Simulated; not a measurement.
# Electron–phonon scattering in Zn-Ir-Ir-Zn stack of (111) layers, part 2 of 4

Each step names its level of theory.

So far. Step 3 (Relaxing tightly for phonons): Little changed from the start: no atom moved by 0.005 Å and no cell edge by 0.1 %.

In doubt: the program doubts the meshes or the phonons of the coupling sums (step 5), which bears on λ, Tc and transport values.

**4. Lattice stability: q 2×2×1, k 8×8×1**

Level of this step: DFT PBEsol, scalar-relativistic, plane waves, PAW; PAW set soft_1.

Couplings are defined for a stable lattice alone, so phonons come first.

input.yaml

```yaml
crystal:
  lattice:
    - [2.6782209133, 2.8473e-06, 0.0]
    - [-1.3391129225, 2.3194059242, 0.0]
    - [0.0, 0.0, 37.1021539564]
  atoms:
    - { symbol: Zn, position: [0.0, 0.0, 0.1494091271] }
    - { symbol: Ir, position: [0.3333333333, 0.6666666667, 0.208098744] }
    - { symbol: Ir, position: [0.6666666667, 0.3333333333, 0.2676439857] }
    - { symbol: Zn, position: [0.0, 0.0, 0.3263336026] }
  periodic: [true, true, false]
kpoints:
  mp_grid: { grid: [8, 8, 1] }
hamiltonian:
  xc: pbesol
  pseudopotentials: { kind: paw, paw: { folder: soft_1 }, xc_functional: pbe }
scf:
  occupations: { method: methfessel_paxton, width: 0.2 }
output:
  eigenvalues: true
phonons:
  method: dfpt
  qmesh: [2, 2, 1]
  temperatures: { t_max: 1000, t_step: 50 }
  qpath:
    path:
      - [0.0, 0.0, 0.0]
      - [0.5, 0.0, 0.0]
      - [0.33333333, 0.33333333, 0.0]
      - [0.0, 0.0, 0.0]
    npoints: 10
```

On the command line:

```sh
$ dft run input.yaml --threads 4 --pin off --max-ram 12288MiB --backend cpu --events-out ev --progress --plain --runs-dir out
```

Numbers of over 12 decimals in the logs are rounded to 6 here.

Log:

```text
Warning: crystal.symmetry: narrowed to the stabiliser of the run's FFT grids — unitary ops 12 → 6. A phonons.method: dfpt run fills in the rows of the dynamical matrix that it does not solve by its symmetry operations, which is exact only for operations that map its FFT grids onto themselves: filled in by any other, the frequencies could depend on the order in which like atoms are typed, or, by more than the grids' own error, on where the crystal sits among the grids' points. Excluded: 6 operations. The run can therefore solve more perturbations, solve them on more k-points, or both, and cost more. [rest of the remark cut]
[...]
Crystal: 4 atoms, lattice volume = 230.474 Å³
Basis set: ecut = 420 eV, 4581 PW (Γ), exchange–correlation on 36×36×500 points (8 copies of the dense FFT grid, shifted against one another)
Bands: 35, of which v1, the nominal top of the filled ones, is band 29 counted from 1 (28 counted from 0)
Symmetry: 12 space group operations
k-points: 10 of 64 (irreducible under 6 space group operations, time reversal used)
[...]
SCF iter   1: F=—  HF=-30163.890002 eV  |F-HF|=—  |Δ(HF+E_count)|=         —  Δρ=3.79e-2  dr2=2.06e1  ethr=3.10e-3  ⟨swp⟩=19.7  Hψ=3418  notcnv=0
[...]
SCF iter  13: F=-30162.181010 eV  HF=-30162.181010 eV  |F-HF|=3.09e-10  |Δ(HF+E_count)|=  7.97e-10  S|Δr|=    0.00e0  Δρ=3.02e-8  dr2=1.24e-12  ethr=1.00e-12  ⟨swp⟩=22.8  Hψ=3436  notcnv=0
SCF 1 converged in 13 iterations: F = -30162.181010 eV  dr2 = 1.24e-12
[...]
phonons: the bands overlap, so this run is a metal and interpolates without the dipole-dipole term. If the crystal is really an insulator or semiconductor, its LO-TO splitting is missing
NSCF: frozen V_eff on 10 k-points
[...]
DFPT response loops at q = (0, 0, 0) (fractional): preconditioner auto → none (partly filled bands, converged f_vac=0.719); β = 0.50; Broyden in place of MSR1
[...]
SCF converged after 13 iterations
Stability not checked: this state was not tested for a lower state beside it, because cold or Methfessel-Paxton smearing, or corrected tetrahedra, fill the levels in a way that the test cannot read (fill_not_monotonic; see scf.lower_state_search)
Free energy (F): -30162.181010 eV
[...]
Internal energy: -30162.196654 eV  (E = F + TS)
E sigma→0 (E₀):  -30162.184921 eV
Entropy (-TS):   0.015644 eV (3.911 meV/atom)
Fermi energy:    -4.669926 eV
[...]
--- Band table (eV; the first three rows and the last of 10) ---
  k-point 0: bands = [... 25 lower, -7.9992, -7.9992, -6.8566, -5.7014, -5.6035, -5.6035, -4.3911, -4.3911, ... 2 higher]
  k-point 1: bands = [... 25 lower, -7.7110, -7.5461, -6.8917, -6.3039, -5.8108, -5.3405, -4.3751, -3.1278, ... 2 higher]
  k-point 2: bands = [... 25 lower, -7.3346, -6.9654, -6.2521, -5.8408, -5.5930, -4.4105, -4.2831, -1.3879, ... 2 higher]
  k-point 9: bands = [... 25 lower, -6.3126, -5.6267, -5.5269, -2.9243, -2.5161, -2.1600, -2.1547, 0.1401, ... 2 higher]
--- Phonons (Γ-DFPT): 8 representative perturbations + reference (Σ response iterations 43) ---
  ASR residual: 5.820e-5 → 0.000e0 eV/Å²; symmetrization residual: 4.708e-5 eV/Å²
  The last average, over the group as it would stand without the narrowing to the FFT grids, took up to 3.780e-6 eV/Å² of the zone centre's force constants
  ASR residual per site (eV/Å²): 5.82e-5 5.17e-5 4.99e-5 5.49e-5
  Γ frequencies (cm⁻¹): 0.00 0.00 0.00 63.93 63.93 81.21 81.21 106.00 106.00 130.32 167.20 189.76
--- Phonons (arbitrary-q DFPT): 2 irreducible q on the 2×2×1 mesh ---
  q = [0.0000, 0.0000, 0.0000] (star 1, of the zone-centre solve; hermiticity 7.15e-6, symmetrization 1.18e-6, taken by the last average 2.87e-7): -0.00 -0.00 0.00 63.93 63.93 81.21 81.21 106.00 106.00 130.32 167.20 189.76
  q = [0.0000, -0.5000, 0.0000] (star 3, 12 solved perturbations in 356 linear systems a pass and spin channel, the states on 34 of 64 k-point pairs; hermiticity 1.30e-6, symmetrization 5.44e-7, taken by the last average 1.71e-7): 82.06 115.75 119.15 136.53 137.12 142.94 148.32 157.80 189.02 200.53 203.81 211.39
  sum rule: each row above includes the acoustic sum rule's correction from the zone centre's row sums; it moved no ω² by more than (0.49 cm⁻¹)²
  mesh force constants: q→R imaginary residual 9.73e-18; ASR residual 5.820e-5 → 0.000e0 eV/Å²; symmetrization residual 1.243e-14 eV/Å²
  interpolated dispersion: 31 rows × 12 modes
  density of states and harmonic sums: on the 26×26×1 q-mesh, interpolated from the force constants of a 2×2×1 supercell (no non-analytic term)
  largest difference from the sums on the solved wave vectors: F 1.43e-1 eV, S 2.07e-4 and C_V 6.35e-5 eV/K
  zero-point energy: 0.104494 eV/cell   skipped modes (ω ≤ 0): 4, of them read as no rigid motion or as one in doubt: 1 (8.876e-3 modes/cell left out, lowest -3.53 cm⁻¹)   left out of the sums: 1.11e-3 of the cell's modes: C_V's classical limit lies that fraction below 3 k_B per atom; for a crystal, a wire or a layer, F and S can be off by more, and a phonons.interpolated_qmesh denser along its periods is the remedy for the sampling
```

The job ended after 3.5 min (4 threads of Arm Neoverse V1, shared host; peak memory 1.2 GiB).

In the SCF lines HF is the Harris–Foulkes energy and dr2 the Hartree energy of the density residual, in eV; the loop may stop once dr2 is under the threshold and the program's other checks hold. Hψ counts applications of the Hamiltonian.

This step gave:

```yaml
zero_point_energy: 0.1045 eV/cell
share_of_imaginary_modes_in_the_plain_interpolation_between_solved_wavevectors: 0.0011
highest_frequency_solved_or_plainly_interpolated: 211.4 cm⁻¹
```

Solved on the 2×2×1 mesh alone; all other wavevectors are interpolated. Phonon branches along the path, in cm⁻¹:

```
  point  branch 1  branch 2  branch 3  branch 4  branch 9  branch 10  branch 11  branch 12
      Γ         0         0         0        64       106        130        167        190
halfway        53        86        96       109       151        161        176        187
      M        82       116       119       136       189        200        204        211
halfway        89       124       133       137       186        194        200        207
      K       110       110       137       138       181        193        193        198
halfway        59       107       108       113       156        169        181        187
      Γ         0         0         0        64       106        130        167        190
```

Among the solved wavevectors the lowest mode, translations apart, is 63.9 cm⁻¹, so these are real on this k mesh.

**5. Resistivity: q 2×2×1, k 8×8×1, scattering 12×12×1**

The cheapest meshes give a first estimate and the cost of a run.

input.yaml: that of step 4 with these lines changed.

```diff
@@ -31 +31,6 @@
     npoints: 10
+  electrical_resistivity:
+    mesh: [12, 12, 1]
+    temperatures: [20.0, 50.0, 77.0, 100.0, 150.0, 200.0, 300.0, 400.0, 600.0, 800.0]
+  superconductivity: { mesh: [12, 12, 1], eliashberg_equations: false }
+  electron_occupations: "off"
```

Log:

```text
[...]
Crystal: 4 atoms, lattice volume = 230.474 Å³
Basis set: ecut = 420 eV, 4581 PW (Γ), exchange–correlation on 36×36×500 points (8 copies of the dense FFT grid, shifted against one another)
Bands: 35, of which v1, the nominal top of the filled ones, is band 29 counted from 1 (28 counted from 0)
Symmetry: 12 space group operations
k-points: 10 of 64 (irreducible under 6 space group operations, time reversal used)
[...]
SCF iter   1: F=—  HF=-30163.890002 eV  |F-HF|=—  |Δ(HF+E_count)|=         —  Δρ=3.79e-2  dr2=2.06e1  ethr=3.10e-3  ⟨swp⟩=19.7  Hψ=3418  notcnv=0
[...]
SCF iter  13: F=-30162.181010 eV  HF=-30162.181010 eV  |F-HF|=3.09e-10  |Δ(HF+E_count)|=  7.97e-10  S|Δr|=    0.00e0  Δρ=3.02e-8  dr2=1.24e-12  ethr=1.00e-12  ⟨swp⟩=22.8  Hψ=3436  notcnv=0
SCF 1 converged in 13 iterations: F = -30162.181010 eV  dr2 = 1.24e-12
[...]
k-points: 10 of 64
SCF iter   1: F=—  HF=-30163.890002 eV  |F-HF|=—  |Δ(HF+E_count)|=         —  Δρ=3.79e-2  dr2=2.06e1  ethr=3.10e-3  ⟨swp⟩=19.7  Hψ=3418  notcnv=0
[...]
SCF iter  13: F=-30162.181010 eV  HF=-30162.181010 eV  |F-HF|=1.46e-11  |Δ(HF+E_count)|=  9.02e-10  S|Δr|=    0.00e0  Δρ=3.05e-8  dr2=1.25e-12  ethr=1.00e-12  ⟨swp⟩=3.8  Hψ=1056  notcnv=0
SCF 2 converged in 13 iterations: F = -30162.181010 eV  dr2 = 1.25e-12
[...]
SCF converged after 13 iterations
[...]
Free energy (F): -30162.181010 eV
[...]
Internal energy: -30162.196654 eV  (E = F + TS)
E sigma→0 (E₀):  -30162.184921 eV
Entropy (-TS):   0.015644 eV (3.911 meV/atom)
Fermi energy:    -4.669926 eV
[...]
--- Band table (eV; the first three rows and the last of 10) ---
  k-point 0: bands = [... 25 lower, -7.9992, -7.9992, -6.8566, -5.7014, -5.6035, -5.6035, -4.3911, -4.3911, ... 2 higher]
  k-point 1: bands = [... 25 lower, -7.7110, -7.5461, -6.8917, -6.3039, -5.8108, -5.3405, -4.3751, -3.1278, ... 2 higher]
  k-point 2: bands = [... 25 lower, -7.3346, -6.9654, -6.2521, -5.8408, -5.5930, -4.4105, -4.2831, -1.3879, ... 2 higher]
  k-point 9: bands = [... 25 lower, -6.3126, -5.6267, -5.5269, -2.9243, -2.5161, -2.1600, -2.1547, 0.1401, ... 2 higher]
[...]
ASR residual: 4.452e-5 → 0.000e0 eV/Å²; symmetrization residual: 6.562e-7 eV/Å²
[...]
ASR residual per site (eV/Å²): 4.42e-5 1.03e-5 9.97e-6 4.45e-5
[...]
--- Phonons (arbitrary-q DFPT): 2 irreducible q on the 2×2×1 mesh ---
[...]
interpolated dispersion: 31 rows × 12 modes
[...]
--- Electrical resistivity: potentials and phonons of a 2×2×1 supercell ---
  scattering by harmonic phonons alone, with no dipole-dipole term; scattering by other electrons, impurities, surfaces and spin disorder is left out, and so is spin–orbit coupling
  the resistivity is that of a variational response, whose dependence on the energy is improved iteratively
  tensors lie in the sheet's plane, the Hall coefficient along its normal; that, the resistivity and the plasma energy are of the whole cell, vacuum included; the cell is 37.102 Å high
  at the Fermi level of each mesh (of a tensor half of its trace):
           mesh   spin    states/(eV spin)  plasma energy (eV)         λ      λ_tr    ħω_log (meV)
        12×12×1                     1.1197              3.2696    0.3516    0.3980          14.793
          6×6×1                     0.9766              3.3667    0.3305    0.4162          15.716
          3×3×1                     1.3630              3.9989    0.5542    0.6686          16.132
  resistivity on the deck's mesh, µΩ·cm:
     T (K)       trace/2  mesh converged            xx            yy            zz    lowest order   relaxation time
     20.00     7.9546e-2              no     7.9546e-2     7.9546e-2      0.0000e0       1.4449e-1         1.3000e-1
     50.00      2.0249e0              no      2.0249e0      2.0249e0      0.0000e0        2.6388e0          2.0961e0
     77.00      5.9286e0              no      5.9286e0      5.9286e0      0.0000e0        6.8370e0          5.7671e0
    100.00      9.8477e0              no      9.8477e0      9.8477e0      0.0000e0        1.0780e1          9.3582e0
    150.00      1.8337e1              no      1.8337e1      1.8337e1      0.0000e0        1.9282e1          1.7097e1
    200.00      2.6397e1              no      2.6397e1      2.6397e1      0.0000e0        2.7513e1          2.4466e1
    300.00      4.1903e1             yes      4.1903e1      4.1903e1      0.0000e0        4.3754e1          3.8668e1
    400.00      5.7218e1             yes      5.7218e1      5.7218e1      0.0000e0        6.0205e1          5.2693e1
    600.00      8.7830e1             yes      8.7830e1      8.7830e1      0.0000e0        9.3832e1          8.0740e1
    800.00      1.1876e2             yes      1.1876e2      1.1876e2      0.0000e0        1.2821e2          1.0915e2
  sheet resistance at 20 K: 0.2144 Ω
  mean free path at 20 K (of a tensor half of its trace): 4157 nm by what each carries, 3255 by the Fermi surface alone
  Hall coefficient in a weak field at 20 K (along the normal): -4.527e-10 m³/C (as a tensor it moves by 17.4 % between the two finest meshes); by each state's relaxation time: (none: it, or that of a finer mesh, parts from a neighbouring mesh's by over half of the finer one's); by a constant relaxation time: -2.160e-10 m³/C
  sheet resistance at 50 K: 5.458 Ω
[...]
sheet resistance at 77 K: 15.98 Ω
[...]
sheet resistance at 100 K: 26.54 Ω
[...]
sheet resistance at 150 K: 49.42 Ω
[...]
sheet resistance at 200 K: 71.15 Ω
[...]
sheet resistance at 300 K: 112.9 Ω
[...]
sheet resistance at 400 K: 154.2 Ω
[...]
sheet resistance at 600 K: 236.7 Ω
[...]
sheet resistance at 800 K: 320.1 Ω
[...]
the resistivity times a path that all electrons share, by the Fermi surface of the deck's mesh alone (half of the trace): 2.589e-15 Ω·m²
  not converged in the mesh (λ; λ_tr; the resistivity at 20 K by 29.84 %; the resistivity at 50 K by 14.00 %; the resistivity at 77 K by 9.57 %; the resistivity at 100 K by 7.61 %; the resistivity at 150 K by 5.57 %; the resistivity at 200 K by 4.12 %): between neighbouring meshes, the two finest first, λ moves by 6.02 % and 67.70 %, λ_tr by 4.57 % and 60.63 % and the resistivity by up to 29.84 % and 14.79 %; an estimate, no bound, puts it up to 8.1e-7 % above the Boltzmann equation's exact value after up to 6 iterations (at most 30 are made, fewer where the estimate is under 1.0e-6 % of each spin channel's own resistivity)
  vibrations of 4 cells: unjudged by the run; compare a larger repeat
  the changes of the potential over all sites missed a rigid shift's by 0.35 % (the site terms' by 0.01 %)
  between the force constants' wavevectors the phonons are obtained by Fourier interpolation alone: phonons.electron_occupations is off
--- Superconductivity: potentials and phonons of a 2×2×1 supercell ---
  pairing by harmonic phonons, in the closed forms alone; spin fluctuations are left out, and so is spin–orbit coupling
           mesh         λ    ħω_log (meV)  μ* declared at (meV)
        12×12×1    0.3516          14.793               17.386
          6×6×1    0.3305          15.716               18.003
          3×3×1    0.5542          16.132               18.000
  λ by the species' shares of the modes' patterns: Zn 0.1380, Ir 0.2136
  transition temperature on the deck's mesh (K), isotropic and anisotropic, restricted to the Fermi surface (FSR) and over the full bandwidth (FBW), and the last with the density of states resolved in a narrower window:
        μ*   McMillan   Allen–Dynes      iso. FSR      iso. FBW    aniso. FSR    aniso. FBW  narrow window
      0.08      0.567         0.575             -             -             -             -              -
      0.10      0.316         0.320             -             -             -             -              -
      0.12      0.153         0.155             -             -             -             -              -
      0.13      0.099         0.100             -             -             -             -              -
      0.14      0.061         0.062             -             -             -             -              -
      0.16      0.018         0.018             -             -             -             -              -
      0.20      0.000         0.000             -             -             -             -              -
  not judged without the Eliashberg equations: between neighbouring meshes, the two finest first, λ moves by 6.02 % and 67.70 %
  vibrations of 4 cells: unjudged by the run; compare a larger repeat
[...]
```

Run time: 4 min. Hardware: 4 threads; peak memory 1.9 GiB.

Numbers from this step:

| Item | Value |
| --- | --- |
| cell height | 37.10 Å |
| sheet resistance 300K | 112.9 Ω/square, mean in the plane |
| resistivity at 300 K | 41.9 μΩ cm, mean of the axes, of the whole cell with its vacuum |
| coupling constant λ | 0.3516 |
| density of states at the Fermi level | 1.12 states/eV a spin and cell |
| log mean phonon energy ħω_log | 14.79 meV |
| transport coupling constant λ_tr | 0.398, 0.398, 0 (xx, yy, zz) |
| Drude plasma energy | 3.27, 3.27, 0 eV (xx, yy, zz), of the whole cell with its vacuum |
| second-moment phonon energy ħω₂ | 17.39 meV |

Of the whole cell with its vacuum, so only the sheet resistance is a property of the layer; the means are those of the plane. Resistivity, by row:

```
T (K)  ρ_xx (μΩ cm)     ρ_yy  ρ_zz  ρ by Ziman's lowest order, mean  ρ by relaxation times, mean  within 2 % of the coarser mesh
   20       0.07955  0.07955     -                           0.1445                         0.13                              no
   50         2.025    2.025     -                            2.639                        2.096                              no
   77         5.929    5.929     -                            6.837                        5.767                              no
  100         9.848    9.848     -                            10.78                        9.358                              no
  150         18.34    18.34     -                            19.28                         17.1                              no
  200          26.4     26.4     -                            27.51                        24.47                              no
  300          41.9     41.9     -                            43.75                        38.67                             yes
  400         57.22    57.22     -                             60.2                        52.69                             yes
  600         87.83    87.83     -                            93.83                        80.74                             yes
  800         118.8    118.8     -                            128.2                        109.2                             yes
```

The program warns of modes at or below zero frequency in the interpolation and leaves them out of its thermodynamic sums. By its own test the run is not converged in the mesh. λ = 0.352 and 113 Ω per square at 300 K.

(Part 2 of 4 ends here.)

[Logs are printed without paths, hosts, clocks, repeated set-up lines and the standing remarks that a program may print on its own settings, such as how far it seeks lower states.]

[Hosts, paths, dates, database ids (printed as entryN), source tags and the programs' standing remarks are cut or masked in the printed files.]
